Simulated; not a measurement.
Records of electronic-structure calculations.

```
! title: A hypothetical structure for NaAgBr3
! method: DFT, r2SCAN, plane-wave PAW, files of the set soft_1, scalar-relativistic, no spin, cell and ions relaxed at zero pressure; PAW set soft_1 (and 1 further level or step)
! program: unnamed code
! settings of one run: cutoff 500 eV, 6×6×6 k-mesh, Fermi-Dirac occupations, smearing width 0.05 eV, PAW set soft 1
! cost: 2 runs, 8.5 s in all on 4 threads of AMD EPYC 9B45 (Zen 5), shared host (the runs of this entry)
! notes: This run has no spin polarisation although its electron count is odd. Bands cross the Fermi level, so it is a metal or semimetal at this level. The electron count is odd, which forces that without spin polarisation or a larger cell. The runs have no spin, and magnetism wasn’t tested.
! space group, relaxed: Pm-3m
! conventional cell: a = 5.319, b = 5.319, c = 5.319 Å; α = 90.0°, β = 90.0°, γ = 90.0°
! volume per atom: 30.09 Å³ (guess 23.30)
CELL_PARAMETERS angstrom
5.31888 0.00000 0.00000
0.00000 5.31888 0.00000
0.00000 0.00000 5.31888
ATOMIC_POSITIONS crystal
Ag 0.00000 0.00000 0.00000
Br 0.00000 0.50000 0.00000
Br 0.00000 0.00000 0.50000
Br 0.50000 0.00000 0.00000
Na 0.50000 0.50000 0.50000
```

[Logs are printed without paths, hosts, clocks, repeated set-up lines and the standing remarks that a program may print on its own settings, such as how far it seeks lower states.]

[Hosts, paths, dates, database ids (printed as entryN), source tags and the programs' standing remarks are cut or masked in the printed files.]
